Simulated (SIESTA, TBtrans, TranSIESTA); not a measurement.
# Transport through Pb(111) with the stacking steps - + - + -, part 4 of 5

Aim: how much does the transmission of Pb(111) with the stacking steps - + - + - hang on the level of theory, and what does each level cost? The current runs along the third cell vector; the first and last atoms are layers of the leads.

SIESTA 5.4.2, TranSIESTA 5.4.2 and TBtrans 5.4.2; PBE, numerical atomic orbitals (DZP), PseudoDojo norm-conserving files converted to PSML; other levels are named step by step (the session's first sound run).

So far, transmission at the Fermi level: step 4 (T(E) at 0 V, case PBE, DZP) 1.01; step 6 (case basis SZP) 1.02; step 8 (LDA PseudoDojo norm-conserving, case functional LDA) 0.994; step 10 (case periodic cell) 1.02; step 12 (case basis SZ) 1.10.

### 14. The electrode run with other settings

This step: PBE, numerical atomic orbitals (DZP), PseudoDojo norm-conserving files converted to PSML; periodic bulk run (SIESTA 5.4.2).

System of this step: principal layer of the lead. The cell holds 3 atoms: 3 Pb. Cell: a = 3.557 Å, b = 3.557 Å, c = 9.583 Å, α = 90.0°, β = 90.0°, γ = 60.0°. The structure's axis is c.

File ELEC.fdf:

```
SystemLabel ELEC
NumberOfAtoms 3
NumberOfSpecies 1
%block ChemicalSpeciesLabel
  1 82 Pb
%endblock ChemicalSpeciesLabel
LatticeConstant 1.0 Ang
%block LatticeVectors
  3.556747 0.000000 0.000000
  1.778374 3.080233 0.000000
  0.000000 0.000000 9.583400
%endblock LatticeVectors
AtomicCoordinatesFormat Ang
%block AtomicCoordinatesAndAtomicSpecies
  0.000000 0.000000 1.452036 1
  1.778374 1.026744 4.356108 1
  3.556747 2.053489 7.260180 1
%endblock AtomicCoordinatesAndAtomicSpecies
XC.Functional GGA
XC.Authors PBE
PAO.BasisSize DZP
PAO.EnergyShift 0.01 Ry
PAO.SplitNorm 0.15
Mesh.Cutoff 250 Ry
ElectronicTemperature 300 K
Spin non-polarized
MaxSCFIterations 50
SCF.MustConverge true
SCF.DM.Tolerance 0.0001
SCF.H.Tolerance 0.001 eV
SCF.Mixer.Method Pulay
SCF.Mixer.Weight 0.05
SCF.Mixer.History 10
WriteMullikenPop 1
%block kgrid.MonkhorstPack
  8 0 0 0.0
  0 8 0 0.0
  0 0 12 0.0
%endblock kgrid.MonkhorstPack
Diag.ParallelOverK true
TS.HS.Save true
```

The run is started by

```console
$ OMP_NUM_THREADS=1 mpirun -n 2 siesta ELEC.fdf > dzp.v0.lead.out
```

The log of the run:

```text
[set-up: chosen lines alone; mixer, timer, moment and ruler lines and repeats of a warning are left out throughout]
                           *  WELCOME TO SIESTA  *
reinit: Reading from file ELEC.fdf
reinit: System Label: ELEC
Semicore shell(s) with 10 electrons included in the valence for Pb
%block PAO.Basis                 # Define Basis set
# WARNING: This information might be incomplete!
Pb                    4                    # Species label, number of l-shells
 n=6   0   2                         # n, l, Nzeta
   5.458      3.944
   1.000      1.000
 n=6   1   2                         # n, l, Nzeta
   7.641      5.652
   1.000      1.000
 n=5   2   1                         # n, l, Nzeta
   3.677
   1.000
 n=6   2   1                         # n, l, Nzeta
   7.641
   1.000
%endblock PAO.Basis
siesta: System type = bulk
initatomlists: Number of atoms, orbitals, and projectors:      3    54    54
redata: Spin configuration                          = none
redata: Mesh Cutoff                                 =   250.0000 Ry
redata: Max. number of SCF Iter                     =       50
Total number of electrons:    42.000000
siesta: k-grid: Number of k-points = 424
Attempting to read DM from file... Failed...
InitMesh: MESH = 30 x 30 x 96 = 86400
InitMesh: Mesh cutoff (required, used) =   250.000   262.167 Ry
[...]
iscf     Eharris(eV)        E_KS(eV)     FreeEng(eV)     dDmax    Ef(eV) dHmax(eV)
   scf:    1    -5746.374631    -5742.462163    -5742.466205  0.582978 -2.991963  3.294959
   scf:    2    -5742.622715    -5742.544436    -5742.548543  0.011085 -3.013144  2.846438
   scf:    3    -5742.975552    -5742.783651    -5742.787858  0.053057 -3.109036  1.875094
   scf:    4    -5743.057725    -5742.948300    -5742.952953  0.101314 -3.271695  0.180224
   scf:    5    -5742.888199    -5742.925253    -5742.930089  0.012937 -3.279458  0.759781
   scf:    6    -5742.959075    -5742.950197    -5742.954755  0.014601 -3.275916  0.054479
   scf:    7    -5742.949961    -5742.950092    -5742.954650  0.000827 -3.274762  0.085934
   scf:    8    -5742.950648    -5742.950442    -5742.954967  0.001053 -3.276874  0.024067
   scf:    9    -5742.950482    -5742.950479    -5742.954988  0.000855 -3.277906  0.014148
mix: Pulay -- inversion failed, > SVD [rank/size] 6 / 8
   scf:   10    -5742.950482    -5742.950482    -5742.954994  0.000508 -3.277456  0.001539
   scf:   11    -5742.950482    -5742.950482    -5742.954994  0.000028 -3.277510  0.000238
SCF Convergence by DM+H criterion
max |DM_out - DM_in|         :     0.0000280026
max |H_out - H_in|      (eV) :     0.0002381642
SCF cycle converged after 11 iterations
[...]
siesta: E_KS(eV) =            -5742.9505
[...]
Max    0.271313    constrained
[...]
siesta: Final energy (eV):
siesta:  Band Struct. =    -712.410487
siesta:       Kinetic =    2801.416006
siesta:       Hartree =    1208.336290
siesta:         Edftu =       0.000000
siesta:       Eso     =       0.000000
siesta:    Ext. field =       0.000000
siesta:         Exch. =   -1524.080330
siesta:         Corr. =    -103.910438
siesta:     Bulk bias =       0.000000
siesta:   Exch.-corr. =   -1627.990768
siesta:  Ion-electron =   -5007.594848
siesta:       Ion-ion =   -3117.117162
siesta:       Ekinion =       0.000000
siesta: D3 dispersion =       0.000000
siesta:         Total =   -5742.950482
siesta:         Fermi =      -3.277510
siesta: Atomic forces (eV/Ang):
siesta:      1    0.000000   -0.000000   -0.271313
siesta:      2   -0.000001    0.000000    0.000766
siesta:      3    0.000000   -0.000000    0.270550
siesta: ----------------------------------------
siesta:    Tot   -0.000000   -0.000000    0.000004
[...]
WARNING: BASIS_ENTHALPY and BASIS_HARRIS_ENTHALPY files are deprecated. They will be removed in future releases.
[...]
Mulliken Atomic Populations:
Atom #   charge [q] valence [e]  Species
     1     0.011662   13.988338  Pb
     2    -0.023346   14.023346  Pb
     3     0.011684   13.988316  Pb
--------------------
 Total    -0.000000
[...]
Job completed
Job completed
```

Elapsed: 14 s, on 2 MPI ranks of Intel Xeon Platinum 8375C at 2.90GHz (Ice Lake), shared host; peak memory 0.39 GiB.

The run finished. A setting was moved off its sound value on purpose, so it serves as a test and not as the result.

The fault put into the input: an electrode period that doesn't match its atoms (period = 9.5834).

The electrode cell no longer repeats the junction's end layers, so its self-energy belongs to another crystal; the period must be that of the atoms.

### 15. The junction at zero bias, case period 9.5834 Å

This step: PBE, numerical atomic orbitals (DZP), PseudoDojo norm-conserving files converted to PSML; open system by non-equilibrium Green functions (TranSIESTA 5.4.2).

System of this step: Pb(111) with the stacking steps - + - + -. The cell holds 18 atoms: 18 Pb. Cell: a = 3.557 Å, b = 3.557 Å, c = 52.273 Å, α = 90.0°, β = 90.0°, γ = 60.0°. Regions: left electrode layer, 3 atoms (3 Pb); scattering region, 12 atoms (12 Pb); right electrode layer, 3 atoms (3 Pb). The structure's axis is c.

Changed here: period 9.5834 Å.

File DEV.fdf:

```
SystemLabel DEV
NumberOfAtoms 18
NumberOfSpecies 1
%block ChemicalSpeciesLabel
  1 82 Pb
%endblock ChemicalSpeciesLabel
LatticeConstant 1.0 Ang
%block LatticeVectors
  3.556747 0.000000 0.000000
  1.778374 3.080233 0.000000
  0.000000 0.000000 52.273293
%endblock LatticeVectors
AtomicCoordinatesFormat Ang
%block AtomicCoordinatesAndAtomicSpecies
  0.000000 0.000000 1.452036 1
  1.778374 1.026744 4.356108 1
  3.556747 2.053489 7.260180 1
  0.000000 0.000000 10.164251 1
  1.778374 1.026744 13.068323 1
  3.556747 2.053489 15.972395 1
  1.778374 1.026744 18.876467 1
  3.556747 2.053489 21.780539 1
  1.778374 1.026744 24.684611 1
  3.556747 2.053489 27.588683 1
  1.778374 1.026744 30.492754 1
  3.556747 2.053489 33.396826 1
  0.000000 0.000000 36.300898 1
  1.778374 1.026744 39.204970 1
  3.556747 2.053489 42.109042 1
  0.000000 0.000000 45.013114 1
  1.778374 1.026744 47.917186 1
  3.556747 2.053489 50.821257 1
%endblock AtomicCoordinatesAndAtomicSpecies
XC.Functional GGA
XC.Authors PBE
PAO.BasisSize DZP
PAO.EnergyShift 0.01 Ry
PAO.SplitNorm 0.15
Mesh.Cutoff 250 Ry
ElectronicTemperature 300 K
Spin non-polarized
MaxSCFIterations 50
SCF.MustConverge true
SCF.DM.Tolerance 0.002
SCF.H.Tolerance 0.03 eV
TS.SCF.DM.Tolerance 0.0001
TS.SCF.H.Tolerance 2.205e-04 Ry
SCF.Mixer.Method Pulay
SCF.Mixer.Weight 0.05
SCF.Mixer.History 10
WriteMullikenPop 1
%block kgrid.MonkhorstPack
  8 0 0 0.0
  0 8 0 0.0
  0 0 2 0.0
%endblock kgrid.MonkhorstPack
%block TS.Elecs
  Left
  Right
%endblock TS.Elecs
%block TS.Elec.Left
  HS ELEC.TSHS
  chemical-potential Left
  semi-inf-direction -A3
  electrode-position 1
  bulk true
  Eta 0.0001 eV
  Out-of-core true
  tbt.Out-of-core false
%endblock TS.Elec.Left
%block TS.Elec.Right
  HS ELEC.TSHS
  chemical-potential Right
  semi-inf-direction +A3
  electrode-position end -1
  bulk true
  Eta 0.0001 eV
  Out-of-core true
  tbt.Out-of-core false
%endblock TS.Elec.Right
%block TS.ChemPots
  Left
  Right
%endblock TS.ChemPots
%block TS.ChemPot.Left
  mu V/2
  contour.eq
    begin
      C-Left
      T-Left
    end
%endblock TS.ChemPot.Left
%block TS.Contour.C-Left
  part circle
  from -40.0 eV + V/2 to -10 kT + V/2
  points 25
  method g-legendre
%endblock TS.Contour.C-Left
%block TS.Contour.T-Left
  part tail
  from prev to inf
  points 10
  method g-fermi
%endblock TS.Contour.T-Left
%block TS.ChemPot.Right
  mu -V/2
  contour.eq
    begin
      C-Right
      T-Right
    end
%endblock TS.ChemPot.Right
%block TS.Contour.C-Right
  part circle
  from -40.0 eV - V/2 to -10 kT - V/2
  points 25
  method g-legendre
%endblock TS.Contour.C-Right
%block TS.Contour.T-Right
  part tail
  from prev to inf
  points 10
  method g-fermi
%endblock TS.Contour.T-Right
TS.Elecs.Neglect.Principal true
TS.Contours.Eq.Pole 2.5 eV
%block TS.Contours.nEq
  neq
%endblock TS.Contours.nEq
%block TS.Contour.nEq.neq
  part line
  from -|V|/2 - 5 kT to |V|/2 + 5 kT
  delta 0.02 eV
  method mid-rule
%endblock TS.Contour.nEq.neq
Diag.ParallelOverK true
SaveElectrostaticPotential true
DM.UseSaveDM true
SolutionMethod transiesta
TS.Voltage 0 eV
TS.SCF.dQ.Converge false
TS.Contours.nEq.Eta 0.005 eV
```

The run is started by

```console
$ OMP_NUM_THREADS=1 mpirun -n 2 siesta DEV.fdf > dzp.v0.scf0.out
```

The log of the run:

```text
[set-up: chosen lines alone; mixer, timer, moment and ruler lines and repeats of a warning are left out throughout]
                           *  WELCOME TO SIESTA  *
reinit: Reading from file DEV.fdf
reinit: System Label: DEV
Semicore shell(s) with 10 electrons included in the valence for Pb
# WARNING: This information might be incomplete!
siesta: System type = bulk
initatomlists: Number of atoms, orbitals, and projectors:     18   324   324
redata: Spin configuration                          = none
redata: Mesh Cutoff                                 =   250.0000 Ry
redata: Max. number of SCF Iter                     =       50
Total number of electrons:   252.000000
siesta: k-grid: Number of k-points = 77
Electrode: Left has very few k-points in the semi-infinite direction, at least 20 is recommended.
ts: Voltage                                         =    0.0000 Volts
ts: Electronic temperature                          =  300.000000 K
ts: Solution method                                 =    BTD
ts:           >> Electrodes <<
ts: >> Left
ts:   Semi-infinite direction for electrode         = negative wrt. E3
ts:   Chemical shift                                =    0.000000 eV
ts:   Electronic temperature                        =  300.000000 K
ts:   Bulk H, S in electrode region                 =    T
ts: >> Right
ts:   Semi-infinite direction for electrode         = positive wrt. E3
ts:   Chemical shift                                =    0.000000 eV
ts:   Electronic temperature                        =  300.000000 K
ts:   Bulk H, S in electrode region                 =    T
ts:            >> Residual contour <<
ts:    Number of poles                              =   16
ts:          >> Equilibrium contour <<
 Left principal cell is perfect!
 Right principal cell is perfect!
Attempting to read DM, EDM from TSDE file... Failed...
Attempting to read DM from file... Failed...
transiesta: Initialization run using siesta
InitMesh: MESH = 30 x 30 x 500 = 450000
InitMesh: Mesh cutoff (required, used) =   250.000   252.861 Ry
[...]
iscf     Eharris(eV)        E_KS(eV)     FreeEng(eV)     dDmax    Ef(eV) dHmax(eV)
   scf:    1   -34470.335266   -34455.284381   -34455.310250  0.574750 -2.946695 15.486283
   scf:    2   -34204.504736   -34377.595144   -34377.621297  0.092739 -2.586109163.728948
   scf:    3   -34473.978464   -34455.009956   -34455.038152  0.058644 -2.934244 25.357093
   scf:    4   -34457.327879   -34456.545060   -34456.572241  0.013344 -2.971326 10.957861
   scf:    5   -34460.298600   -34458.832254   -34458.857578  0.136602 -3.591695  1.425496
   scf:    6   -34458.865761   -34458.849709   -34458.875025  0.001560 -3.587033  1.174499
   scf:    7   -34458.914868   -34458.897060   -34458.922546  0.007382 -3.608890  1.250562
   scf:    8   -34458.907774   -34458.910576   -34458.936124  0.003913 -3.615944  0.647208
   scf:    9   -34458.911959   -34458.912039   -34458.937487  0.001436 -3.623330  0.110785
   scf:   10   -34458.909734   -34458.911861   -34458.937291  0.002262 -3.620111  0.429241
   scf:   11   -34458.912496   -34458.912230   -34458.937633  0.000261 -3.620306  0.269277
   scf:   12   -34458.912094   -34458.912577   -34458.937922  0.000805 -3.625061  0.261928
   scf:   13   -34458.912733   -34458.912781   -34458.938157  0.000309 -3.624114  0.027192
SCF Convergence by DM+H criterion
max |DM_out - DM_in|         :     0.0003089216
max |H_out - H_in|      (eV) :     0.0271920366
SCF cycle converged after 13 iterations
[...]
*  WELCOME TO TRANSIESTA  *
[...]
transiesta: Charge distribution, target =    252.00000
Total charge                  [Q]  :    252.00000
Device                        [D]  :    167.44804
Left                          [E1] :    41.44682
Left                 / device [C1] :     0.55221
Right                         [E2] :    41.44748
Right                / device [C2] :     0.55202
Other                         [O]  :      0.55343
Excess charge                [dQ]  : -1.25056E-12
ts-q:         D        E1        C1        E2        C2         dQ
ts-q:   168.792    41.447     0.726    41.447     0.722  0.169E+01
[...]
iscf     Eharris(eV)        E_KS(eV)     FreeEng(eV)     dDmax    Ef(eV) dHmax(eV)
ts-scf:    1   -37720.265273   -37717.494109   -37717.494109  0.913477 -3.624114 53.348480
ts-q:   180.148    41.447     0.403    41.447     0.393  0.124E+02
ts-scf:    2   -29182.529517   -36207.896440   -36207.896440  0.623534 -3.624114723.142149
ts-q:   168.515    41.447     0.008    41.447    -0.056 -0.862E-01
ts-scf:    3   -38757.375855   -37648.657460   -37648.657460  0.568465 -3.624114133.742062
ts-q:   168.317    41.447     0.360    41.447     0.477  0.602E+00
ts-scf:    4   -37714.149218   -37723.300653   -37723.300653  0.242156 -3.624114 25.768425
ts-q:   168.291    41.447     0.436    41.447     0.420  0.594E+00
ts-scf:    5   -37724.669263   -37728.178581   -37728.178581  0.075678 -3.624114  8.139509
[... further lines left out ...]
ts-q:   167.999    41.447     0.313    41.447     0.311  0.708E-01
ts-scf:   13   -37725.458801   -37725.484710   -37725.484710  0.000994 -3.624114  0.114921
ts-q:   167.999    41.447     0.316    41.447     0.314  0.764E-01
ts-scf:   14   -37725.571704   -37725.527541   -37725.527541  0.002657 -3.624114  0.048940
ts-q:   167.998    41.447     0.316    41.447     0.315  0.764E-01
ts-scf:   15   -37725.530743   -37725.529158   -37725.529158  0.001178 -3.624114  0.039946
ts-q:   167.997    41.447     0.317    41.447     0.315  0.765E-01
ts-scf:   16   -37725.543993   -37725.536561   -37725.536561  0.000894 -3.624114  0.028659
ts-q:   167.997    41.447     0.317    41.447     0.316  0.768E-01
ts-scf:   17   -37725.545927   -37725.541210   -37725.541210  0.000189 -3.624114  0.009957
ts-q:   167.996    41.447     0.317    41.447     0.316  0.767E-01
ts-scf:   18   -37725.542672   -37725.541954   -37725.541954  0.000166 -3.624114  0.010075
ts-q:   167.996    41.447     0.317    41.447     0.316  0.767E-01
ts-scf:   19   -37725.546900   -37725.544423   -37725.544423  0.000166 -3.624114  0.006993
ts-q:   167.996    41.447     0.317    41.447     0.316  0.766E-01
ts-scf:   20   -37725.545301   -37725.544870   -37725.544870  0.000084 -3.624114  0.006447
ts-q:   167.996    41.447     0.317    41.447     0.316  0.766E-01
ts-scf:   21   -37725.549906   -37725.547397   -37725.547397  0.000224 -3.624114  0.003984
ts-q:   167.996    41.447     0.317    41.447     0.316  0.765E-01
ts-scf:   22   -37725.549660   -37725.548539   -37725.548539  0.000133 -3.624114  0.002629
ts-q:   167.996    41.447     0.317    41.447     0.316  0.764E-01
ts-scf:   23   -37725.551378   -37725.549976   -37725.549976  0.000197 -3.624114  0.003312
ts-q:   167.996    41.447     0.317    41.447     0.316  0.764E-01
ts-scf:   24   -37725.550929   -37725.550447   -37725.550447  0.000016 -3.624114  0.000615
SCF Convergence by DM+H criterion
max |DM_out - DM_in|         :     0.0000161957
max |H_out - H_in|      (eV) :     0.0006148001
     Q(TS) - Q(dev)          :     0.0764183419
SCF cycle converged after 24 iterations
[...]
siesta: E_KS(eV) =           -34459.4964
[...]
Max    1.636049    constrained
[...]
Max    1.305911    constrained
[...]
transiesta: Charge distribution, target =    252.00000
Total charge                  [Q]  :    252.07642
Device                        [D]  :    167.99600
Left                          [E1] :    41.44682
Left                 / device [C1] :     0.31693
Right                         [E2] :    41.44748
Right                / device [C2] :     0.31576
Other                         [O]  :      0.55343
Excess charge                [dQ]  :  7.64183E-02
[...]
siesta: Final energy (eV):
siesta:  Band Struct. =   -4346.222486
siesta:       Kinetic =   16802.889925
siesta:       Hartree =    6254.085715
siesta:         Edftu =       0.000000
siesta:       Eso     =       0.000000
siesta:    Ext. field =       0.000000
siesta:         Exch. =   -9148.154461
siesta:         Corr. =    -625.694314
siesta:     Bulk bias =       0.000000
siesta:   Exch.-corr. =   -9773.848775
siesta:  Ion-electron =  -28111.086929
siesta:       Ion-ion =  -19631.536379
siesta:       Ekinion =       0.000000
siesta: D3 dispersion =       0.000000
siesta:         Total =  -34459.496443
ts:         E-dN  =       0.000000
ts:     Band Stru =   -2914.732408
ts:       Kinetic =   11205.742269
ts:      Ion-elec =  -25779.993278
ts:         Total =  -37725.550447
siesta:         Fermi =      -3.624114
siesta: Atomic forces (eV/Ang):
siesta:      1   -0.000001   -0.000001   -0.023391
siesta:      2   -0.000002   -0.000001   -0.310077
siesta:      3    0.000002    0.000001    1.636049
siesta:      4   -0.000001   -0.000001   -1.291544
siesta:      5   -0.000001    0.000000   -0.021228
siesta:      6   -0.000003   -0.000002   -0.070989
siesta:      7    0.000001    0.000001    0.055893
siesta:      8   -0.000001   -0.000001   -0.011078
siesta:      9    0.000004    0.000002    0.002754
siesta:     10   -0.000002   -0.000002   -0.032204
siesta:     11    0.000000    0.000001    0.033842
siesta:     12   -0.000000   -0.000000    0.045926
siesta:     13    0.000001    0.000001   -0.004338
siesta:     14   -0.000001    0.000000   -0.025367
siesta:     15    0.000001    0.000000    1.305911
siesta:     16    0.000001    0.000000   -1.621888
siesta:     17   -0.000002   -0.000001    0.297745
siesta:     18    0.000004    0.000001    0.033668
siesta: ----------------------------------------
siesta:    Tot   -0.000000   -0.000000   -0.000316
[...]
WARNING: BASIS_ENTHALPY and BASIS_HARRIS_ENTHALPY files are deprecated. They will be removed in future releases.
[...]
Mulliken Atomic Populations:
Atom #   charge [q] valence [e]  Species
     1     0.000354   13.999646  Pb
     2     0.003925   13.996075  Pb
     3     0.113726   13.886274  Pb
     4    -0.119684   14.119684  Pb
     5    -0.016897   14.016897  Pb
     6    -0.004754   14.004754  Pb
     7    -0.005689   14.005689  Pb
     8    -0.005085   14.005085  Pb
     9    -0.004210   14.004210  Pb
    10    -0.005013   14.005013  Pb
    11    -0.006146   14.006146  Pb
    12    -0.001706   14.001706  Pb
    13    -0.003661   14.003661  Pb
    14    -0.019737   14.019737  Pb
    15    -0.119763   14.119763  Pb
    16     0.114524   13.885476  Pb
    17     0.003752   13.996248  Pb
    18    -0.000354   14.000354  Pb
--------------------
 Total    -0.076418
[...]
Job completed
Job completed
```

Run time: 3.4 min. Hardware: 2 MPI ranks; peak memory 0.69 GiB.

The run finished; it serves as a test, and its numbers are not taken as the result.

The two runs compared:

| quantity | this run | sound run | difference |
| --- | --- | --- | --- |
| excess charge of the open region (e) | 0.0764 | 0.00356 | 0.0728 |

The two runs differ clearly in the excess charge of the open region: 0.0764 e against 0.00356 e.

(Continued in part 5 of 5.)

[Logs are printed without paths, hosts, clocks, repeated set-up lines and the standing remarks that a program may print on its own settings, such as how far it seeks lower states.]

[Hosts, paths, dates, database ids (printed as entryN), source tags and the programs' standing remarks are cut or masked in the printed files.]

[The hand estimate by Mott's formula is printed only where it lies within 25 % of the full integral.]
